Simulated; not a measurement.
# Simulated STM of Pd(100)-p(2x2)-P, hollow site, part 3 of 4

What would an STM show on Pd(100)-p(2x2)-P, hollow site at several biases?

Plane-wave DFT, r2SCAN, built-in PAW (the session's first sound run).

So far, work function, upper face (eV): step 2 (relaxation) 5.24.

## (3) Images and spectra (continued)

Level of this step: plane-wave DFT, r2SCAN, built-in PAW; Tersoff-Hamann images.

Band density in the ca plane at fractional y = 0.250, with atoms of Pd and P within 0.2 Å of it.

Ten steps, logarithmic in the rise over the least value, from '0' (0.0 Å⁻³) to '9' (1.9 Å⁻³), each cell a mean:
```
12333311111111233111111100000000000000000000
13566642111124666421111000000000000000000000
24789974100136898631000000000000000000000000
25799984100147999631000000000000000000000000
24789974100136888631000000000000000000000000
13566642111124666421111000000000000000000000
12233211111111233111111100000000000000000000
11222210111101121100111111000000000000000000
12445431111113454210011122110000000000000000
24678863100135787521111123210000000000000000
25799984100147998631111024321000000000000000
25799984100147998631111024321000000000000000
24678763100135787521111123210000000000000000
12345431111113454210011122110000000000000000
11222210111101121100111111000000000000000000
```
Columns run along c (16.0 Å, from fractional 0.28 to 0.94 of the cell), rows up along a (5.5 Å). Atoms in or near the plane, at fractional coordinates: Pd at (0.35, 0.25), Pd at (0.35, 0.75), Pd at (0.51, 0.25), Pd at (0.51, 0.75), P at (0.63, 0.25).

By hand: a state at energy E under a flat barrier decays with κ = 0.512 √(barrier in eV) Å⁻¹. For the window at +0.05 V the mean barrier is 5.23 − (+0.03) = 5.21 eV, so κ = 1.17 Å⁻¹ for states at the zone centre; the fit gives 1.32 Å⁻¹. It is larger, as for states with momentum along the surface, which decay faster.

Over the biases and setpoints the corrugation runs from 0.14 to 1.1 Å.

## (4) Another functional: hamiltonian.xc = "pbe"

This step: plane-wave DFT, PBE, built-in PAW; Tersoff-Hamann images, but for the change named below.

The geometry is kept and the functional is PBE; other changes against the main runs: but for the change named below files and cutoff 500 → 420.

Input file input.yaml:

```yaml
crystal:
  lattice:
    - [5.5012907576, 0.0, 0.0]
    - [0.0, 5.5012907576, 0.0]
    - [0.0, 0.0, 24.4194996056]
  atoms:
    - { symbol: Pd, position: [0.25, 0.25, 0.3480824807] }
    - { symbol: Pd, position: [0.25, 0.75, 0.3480824807] }
    - { symbol: Pd, position: [0.75, 0.25, 0.3480824807] }
    - { symbol: Pd, position: [0.75, 0.75, 0.3480824807] }
    - { symbol: Pd, position: [0.0, 0.0, 0.4277319425] }
    - { symbol: Pd, position: [0.0, 0.5, 0.4277319425] }
    - { symbol: Pd, position: [0.5, 0.0, 0.4277319425] }
    - { symbol: Pd, position: [0.5, 0.5, 0.4277319425] }
    - { symbol: Pd, position: [0.25, 0.25, 0.5079501777] }
    - { symbol: Pd, position: [0.25, 0.75, 0.5086573758] }
    - { symbol: Pd, position: [0.75, 0.25, 0.5086573758] }
    - { symbol: Pd, position: [0.75, 0.75, 0.5084967995] }
    - { symbol: Pd, position: [-0.0052417236, -0.0052417236, 0.5915162099] }
    - { symbol: Pd, position: [-0.0052417236, 0.5052417236, 0.5915162099] }
    - { symbol: Pd, position: [0.5052417236, -0.0052417236, 0.5915162099] }
    - { symbol: Pd, position: [0.5052417236, 0.5052417236, 0.5915162099] }
    - { symbol: P, position: [0.25, 0.25, 0.6333290681] }
kpoints:
  mp_grid: { grid: [12, 12, 1] }
hamiltonian:
  xc: pbe
scf:
  occupations: { method: fermi_dirac, width: 0.05 }
  convergence: { dr2_threshold: 1.0e-09 }
  n_extra_bands: 33
efield:
  axis: 3
  dipole_correction: true
  ramp_position: 0.97
  ramp_width: 0.06
output:
  band_densities: [{ e_range: [-0.4, 0] }, { e_range: [0, 0.4] }]
  write_potential: true
  write_density: true
  volumetric_format: npy
```

Command:

```
dft run input.yaml --threads 4 --pin off --max-ram 12288MiB --backend cpu --events-out ev --progress --plain --runs-dir out
```

Numbers of over 12 decimals in the logs are rounded to 6 here.

The log of the run:

```text
[...]
Crystal: 17 atoms, lattice volume = 739.037 Å³
Basis set: ecut = 420 eV, 14405 PW (Γ)
Bands: 180, of which v1, the nominal top of the filled ones, is band 147 counted from 1 (146 counted from 0)
Symmetry: 8 space group operations
[...]
k-points: 28 of 144
[...]
SCF iter   1: F=—  HF=-112318.325192 eV  |F-HF|=—  |Δ(HF+E_count)|=         —  Δρ=9.05e-3  dr2=4.87e0  ethr=1.77e-3  p=0.025 e·Å  D=6.18e-3 V/Å  ΔV_dip=-0.15 eV  dr2_dipole=1.03e0  V_vac-E_F(+/−)=4.76/4.92 eV  ⟨swp⟩=8.4  Hψ=23146  notcnv=0  defer=311
[...]
SCF iter  16: F=-112318.146217 eV  HF=-112318.146217 eV  |F-HF|=7.28e-10  |Δ(HF+E_count)|=  7.71e-10  Δρ=2.28e-7  dr2=6.93e-10  ethr=1.00e-12  p=-0.014 e·Å  D=-3.33e-3 V/Å  ΔV_dip=0.08 eV  dr2_dipole=7.45e-12  V_vac-E_F(+/−)=5.15/5.07 eV  ⟨swp⟩=16.8  Hψ=20117  notcnv=0
SCF 1 converged in 16 iterations: F = -112318.146217 eV  dr2 = 6.93e-10
[...]
SCF converged after 16 iterations
Free energy (F): -112318.146217 eV
[...]
Internal energy: -112317.896367 eV  (E = F + TS)
E sigma→0 (E₀):  -112318.021292 eV
Entropy (-TS):   -0.249850 eV (-14.697 meV/atom)
Fermi energy:    3.165672 eV
Dipole field:    D = -0.003334 V/Å  (p = -0.013617 e·Å, saw-weighted, corrected)
Work function:   Φ+ = 5.1507 eV   Φ− = 5.0693 eV
[...]
--- Band table (eV; the first three rows and the last of 28) ---
  k-point 0: bands = [... 143 lower, 3.1865, 3.3575, 3.5240, 3.5273, 3.5591, 3.8163, 4.2510, 4.2510, ... 29 higher]
  k-point 1: bands = [... 143 lower, 3.2038, 3.2922, 3.4620, 3.4639, 3.5031, 3.7462, 4.0794, 4.3250, ... 29 higher]
  k-point 2: bands = [... 143 lower, 3.1426, 3.2007, 3.2321, 3.2787, 3.3263, 3.5775, 3.8132, 3.9899, ... 29 higher]
  k-point 27: bands = [... 143 lower, 2.4955, 2.8417, 3.0307, 3.0307, 3.0964, 3.1375, 3.3662, 3.3662, ... 29 higher]
--- Band densities, each state counted as filled ---
  window                                       electrons  max residual (eV)  cut levels
  e_range: [-0.4, 0]                           13.777778             3.9e-6           0
  e_range: [0, 0.4]                             6.611111             9.6e-6           0
```

Run time: 3.8 min. Hardware: 4 threads of Arm Neoverse V1, shared host; peak memory 5.1 GiB.

This step gave:

- energy at zero smearing: -112318.0213 eV
- work function, upper face: 5.151 eV
- work function, lower face: 5.069 eV
- dipole along the normal: -0.01362 e·Å
- decay constant at -0.4 V: 1.292 Å⁻¹
- decay constant at +0.4 V: 1.250 Å⁻¹
- step between the vacuum levels: 0.08142 eV

Tip height over the top atom over a1 and a2. Constant current at the density 5.535e-05 e/Å^3, sample bias -0.4 V.

Ten even steps from '0' (1.96 Å) to '9' (3.03 Å):
```
23444544432211000112
22233333222110000011
11111111111100000001
01000000010000000000
00000000000000000000
01000000010000000000
11111111111100000001
22233333222110000011
23444544432211000112
34566666543221000122
45677777654321101123
56788888765421000124
67889998876431000134
67899999876431000134
67899999876531000135
67899999876431000134
67889998876431000134
56788888765421000124
45677777654321101123
34566666543221000122
```
Columns: a1 from 0 to 0.95; rows upwards: a2 from 0 to 0.95.

Tip height over the top atom over a1 and a2. Constant current at the density 1.300e-04 e/Å^3, sample bias +0.4 V.

Ten even steps from '0' (1.99 Å) to '9' (3.04 Å):
```
22344444322110000011
11222222211100000001
01111111110000000000
00000000000000000000
00000000000000000000
00000000000000000000
01111111110000000000
11222222211100000001
22344444322110000011
34556665543210000012
45677777654211000112
56788888765321000123
57889998875421000124
67899999876421000124
67899999876421000124
67899999876421000124
57889998875421000124
56788888765321000123
45677777654211000112
34556665543210000012
```
Columns: a1 from 0 to 0.95; rows upwards: a2 from 0 to 0.95.

The work function comes to 5.15 eV, -0.08 eV from the first level.

## (5) Another functional: hamiltonian.xc = "lda"

This step: plane-wave DFT, LDA, built-in PAW; Tersoff-Hamann images, but for the change named below.

The geometry is kept and the functional is LDA; other changes against the main runs: but for the change named below files and cutoff 500 → 420.

input.yaml, as its differences from that of step 4:

```diff
@@ -26,3 +26,3 @@
 hamiltonian:
-  xc: pbe
+  xc: lda
 scf:
```

The log of the run:

```text
[...]
Crystal: 17 atoms, lattice volume = 739.037 Å³
Basis set: ecut = 420 eV, 14405 PW (Γ)
Bands: 180, of which v1, the nominal top of the filled ones, is band 147 counted from 1 (146 counted from 0)
Symmetry: 8 space group operations
[...]
k-points: 28 of 144
[...]
SCF iter   1: F=—  HF=-110234.349669 eV  |F-HF|=—  |Δ(HF+E_count)|=         —  Δρ=1.40e-2  dr2=7.30e0  ethr=1.77e-3  p=0.025 e·Å  D=6.18e-3 V/Å  ΔV_dip=-0.15 eV  dr2_dipole=1.36e0  V_vac-E_F(+/−)=4.97/5.12 eV  ⟨swp⟩=8.0  Hψ=23338  notcnv=0  defer=337
[...]
SCF iter  16: F=-110233.994952 eV  HF=-110233.994952 eV  |F-HF|=1.11e-9  |Δ(HF+E_count)|=  1.75e-10  Δρ=2.24e-7  dr2=6.23e-10  ethr=1.00e-12  p=0.004 e·Å  D=1.08e-3 V/Å  ΔV_dip=-0.03 eV  dr2_dipole=1.04e-13  V_vac-E_F(+/−)=5.46/5.49 eV  ⟨swp⟩=16.2  Hψ=22824  notcnv=0
SCF 1 converged in 16 iterations: F = -110233.994952 eV  dr2 = 6.23e-10
[...]
SCF converged after 16 iterations
Free energy (F): -110233.994952 eV
[...]
Internal energy: -110233.738842 eV  (E = F + TS)
E sigma→0 (E₀):  -110233.866897 eV
Entropy (-TS):   -0.256111 eV (-15.065 meV/atom)
Fermi energy:    2.804342 eV
Dipole field:    D = 0.001083 V/Å  (p = 0.004423 e·Å, saw-weighted, corrected)
Work function:   Φ+ = 5.4630 eV   Φ− = 5.4895 eV
[...]
--- Band table (eV; the first three rows and the last of 28) ---
  k-point 0: bands = [... 143 lower, 2.8291, 3.0078, 3.1611, 3.1674, 3.1921, 3.4518, 3.8772, 3.8772, ... 29 higher]
  k-point 1: bands = [... 143 lower, 2.8479, 2.9407, 3.1002, 3.1005, 3.1317, 3.3801, 3.7058, 3.9574, ... 29 higher]
  k-point 2: bands = [... 143 lower, 2.7771, 2.8263, 2.8772, 2.9135, 2.9628, 3.2092, 3.4318, 3.6098, ... 29 higher]
  k-point 27: bands = [... 143 lower, 2.1290, 2.4813, 2.6682, 2.6682, 2.7374, 2.7783, 2.9900, 2.9900, ... 29 higher]
--- Band densities, each state counted as filled ---
  window                                       electrons  max residual (eV)  cut levels
  e_range: [-0.4, 0]                           14.013889             1.9e-6           0
  e_range: [0, 0.4]                             6.777778             5.6e-6           0
```

It took 3.8 min on 4 threads; peak memory 5 GiB; 15 min of CPU time.

Numbers from this step:

```
energy at zero smearing        : -110233.8669 eV
work function, upper face      : 5.463 eV
work function, lower face      : 5.489 eV
dipole along the normal        : 0.004423 e·Å
decay constant at -0.4 V       : 1.333 Å⁻¹
decay constant at +0.4 V       : 1.296 Å⁻¹
step between the vacuum levels : -0.02645 eV
```

Tip height over the top atom over a1 and a2. Constant current at the density 5.286e-05 e/Å^3, sample bias -0.4 V.

Values in Å, 12 rows by 16 columns, each cell a mean:
```
2.26 2.32 2.37 2.41 2.42 2.40 2.36 2.31 2.24 2.18 2.12 2.08 2.07 2.09 2.13 2.19
2.15 2.16 2.17 2.17 2.17 2.17 2.17 2.16 2.14 2.11 2.08 2.05 2.03 2.05 2.08 2.11
2.09 2.08 2.07 2.05 2.04 2.05 2.07 2.08 2.09 2.07 2.04 2.02 2.01 2.02 2.05 2.07
2.11 2.12 2.11 2.10 2.10 2.11 2.11 2.12 2.11 2.09 2.06 2.03 2.02 2.04 2.07 2.09
2.21 2.25 2.29 2.31 2.32 2.31 2.28 2.24 2.19 2.15 2.10 2.07 2.06 2.07 2.11 2.16
2.35 2.44 2.51 2.56 2.58 2.56 2.50 2.42 2.31 2.23 2.15 2.10 2.08 2.11 2.16 2.24
2.51 2.64 2.74 2.80 2.82 2.79 2.72 2.62 2.46 2.32 2.19 2.11 2.08 2.12 2.21 2.34
2.62 2.76 2.86 2.93 2.95 2.92 2.85 2.74 2.56 2.38 2.21 2.09 2.05 2.11 2.24 2.41
2.67 2.82 2.92 2.98 3.00 2.97 2.91 2.79 2.61 2.42 2.22 2.08 2.03 2.10 2.25 2.45
2.64 2.79 2.89 2.96 2.98 2.95 2.88 2.77 2.59 2.40 2.22 2.09 2.04 2.11 2.25 2.43
2.55 2.69 2.79 2.85 2.87 2.84 2.78 2.67 2.50 2.34 2.20 2.10 2.07 2.12 2.22 2.37
2.42 2.53 2.62 2.68 2.70 2.67 2.61 2.51 2.38 2.27 2.17 2.11 2.08 2.12 2.19 2.28
```
Columns: a1 from 0 to 0.95; rows upwards: a2 from 0 to 0.95.

Tip height over the top atom over a1 and a2. Constant current at the density 1.218e-04 e/Å^3, sample bias +0.4 V.

Values in Å, 12 rows by 16 columns, each cell a mean:
```
2.20 2.27 2.34 2.39 2.41 2.38 2.33 2.26 2.18 2.12 2.08 2.05 2.04 2.05 2.08 2.13
2.09 2.11 2.13 2.14 2.14 2.14 2.13 2.11 2.09 2.07 2.04 2.02 2.02 2.03 2.05 2.07
2.05 2.04 2.03 2.02 2.01 2.02 2.03 2.04 2.05 2.04 2.02 2.01 2.00 2.01 2.03 2.04
2.07 2.07 2.07 2.07 2.07 2.07 2.07 2.07 2.06 2.05 2.03 2.02 2.01 2.02 2.04 2.05
2.15 2.20 2.25 2.29 2.30 2.28 2.24 2.20 2.14 2.10 2.06 2.04 2.03 2.04 2.07 2.10
2.30 2.41 2.50 2.56 2.58 2.55 2.49 2.39 2.26 2.17 2.10 2.06 2.04 2.06 2.11 2.18
2.49 2.64 2.75 2.81 2.84 2.81 2.73 2.62 2.44 2.27 2.14 2.06 2.04 2.07 2.16 2.30
2.62 2.77 2.88 2.95 2.97 2.94 2.87 2.75 2.56 2.36 2.18 2.06 2.02 2.07 2.20 2.39
2.68 2.83 2.94 3.01 3.03 3.00 2.93 2.81 2.61 2.40 2.20 2.05 2.01 2.07 2.23 2.44
2.65 2.81 2.92 2.98 3.00 2.97 2.90 2.78 2.59 2.38 2.19 2.05 2.01 2.07 2.22 2.42
2.54 2.70 2.81 2.87 2.89 2.86 2.79 2.67 2.49 2.31 2.16 2.06 2.03 2.07 2.18 2.34
2.39 2.52 2.62 2.69 2.71 2.68 2.61 2.50 2.34 2.21 2.12 2.06 2.04 2.07 2.13 2.23
```
Columns: a1 from 0 to 0.95; rows upwards: a2 from 0 to 0.95.

The work function comes to 5.46 eV, +0.23 eV from the first level.

## (6) Varying the input

This step: plane-wave DFT, r2SCAN, built-in PAW; Tersoff-Hamann images.

A run with a changed input: it repeats the earlier run that gave the images with kpoints.mp_grid.grid from [12, 12, 1] to [3, 3, 1]; its output block differs too.

input.yaml, as its differences from that of step 5:

```diff
@@ -24,5 +24,5 @@
 kpoints:
-  mp_grid: { grid: [12, 12, 1] }
+  mp_grid: { grid: [3, 3, 1] }
 hamiltonian:
-  xc: lda
+  xc: r2scan
 scf:
```

The log of the run:

```text
[...]
Crystal: 17 atoms, lattice volume = 739.037 Å³
Basis set: ecut = 500 eV, 18693 PW (Γ), exchange–correlation on 180×180×720 points (64 copies of the dense FFT grid, shifted against one another)
Bands: 180, of which v1, the nominal top of the filled ones, is band 147 counted from 1 (146 counted from 0)
Symmetry: 8 space group operations
[...]
k-points: 3 of 9
[...]
SCF iter   1: F=—  HF=-112527.168114 eV  |F-HF|=—  |Δ(HF+E_count)|=         —  Δρ=1.26e-2  dr2=2.40e0  dr2_τ=1.85e-1  ethr=1.77e-3  p=0.025 e·Å  D=6.18e-3 V/Å  ΔV_dip=-0.15 eV  dr2_dipole=5.69e-1  V_vac-E_F(+/−)=5.15/5.30 eV  ⟨swp⟩=8.7  Hψ=2551  notcnv=0  defer=35
[...]
SCF iter  21: F=-112527.300818 eV  HF=-112527.300818 eV  |F-HF|=1.46e-10  |Δ(HF+E_count)|=  5.97e-10  Δρ=1.19e-7  dr2=6.18e-10  dr2_τ=7.98e-12  ethr=1.00e-12  p=-0.040 e·Å  D=-9.77e-3 V/Å  ΔV_dip=0.24 eV  dr2_dipole=7.60e-13  V_vac-E_F(+/−)=5.28/5.04 eV  ⟨swp⟩=4.7  Hψ=1352  notcnv=0
SCF 1 converged in 21 iterations: F = -112527.300818 eV  dr2 = 6.18e-10
[...]
SCF converged after 21 iterations
[...]
Free energy (F): -112527.300818 eV
[...]
Internal energy: -112527.064316 eV  (E = F + TS)
E sigma→0 (E₀):  -112527.182567 eV
Entropy (-TS):   -0.236502 eV (-13.912 meV/atom)
Fermi energy:    3.039279 eV
Dipole field:    D = -0.009768 V/Å  (p = -0.039895 e·Å, saw-weighted, corrected)
Work function:   Φ+ = 5.2813 eV   Φ− = 5.0427 eV
[...]
--- Band table (eV) ---
  k-point 0: bands = [... 143 lower, 3.0823, 3.2144, 3.4810, 3.4851, 3.5402, 3.7512, 4.2558, 4.2558, ... 29 higher]
  k-point 1: bands = [... 143 lower, 2.8727, 2.9815, 2.9826, 3.0244, 3.1434, 3.2241, 3.3523, 3.8461, ... 29 higher]
  k-point 2: bands = [... 143 lower, 2.7267, 2.8262, 2.8861, 2.9555, 2.9976, 3.0532, 3.2570, 3.3755, ... 29 higher]
--- Band densities, each state counted as filled ---
  window                                       electrons  max residual (eV)  cut levels
  e_range: [-0.4, 0]                           14.888889             2.0e-6           0
  e_range: [0, 0.4]                             6.000000             1.0e-5           0
```

Wall time 72 s (4 threads); peak memory 3.3 GiB; 4.8 min of CPU time.

| quantity | this run | earlier run | difference |
| --- | --- | --- | --- |
| work function, upper face (eV) | 5.281 | 5.232 | 0.049 |
| work function, lower face (eV) | 5.043 | 5.053 | -0.011 |
| dipole along the normal (e·Å) | -0.03990 | -0.02985 | -0.010 |
| decay constant at -0.4 V (Å⁻¹) | 1.413 | 1.336 | 0.077 |
| corrugation at -0.4 V, setpoint from 2.5 Å (Å) | 1.143 | 1.050 | 0.093 |
| decay constant at +0.4 V (Å⁻¹) | 1.345 | 1.294 | 0.052 |
| corrugation at +0.4 V, setpoint from 2.5 Å (Å) | 0.9821 | 0.9548 | 0.027 |

What moves beyond 0.01 in its unit (for the dipole 0.5 % and 5e-5 e·Å, for corrugations under 0.1 Å a tenth of their size): dipole along the normal (-0.01 e·Å), corrugation at -0.4 V, setpoint from 2.5 Å (+0.0932 Å), decay constant at -0.4 V (+0.0774 Å⁻¹), decay constant at +0.4 V (+0.0518 Å⁻¹) and work function, upper face (+0.0495 eV), among others.

The change shows in the results, which are not taken further.

(Continued in part 4 of 4.)

[Logs are printed without paths, hosts, clocks, repeated set-up lines and the standing remarks that a program may print on its own settings, such as how far it seeks lower states.]

[Hosts, paths, dates, database ids (printed as entryN), source tags and the programs' standing remarks are cut or masked in the printed files.]
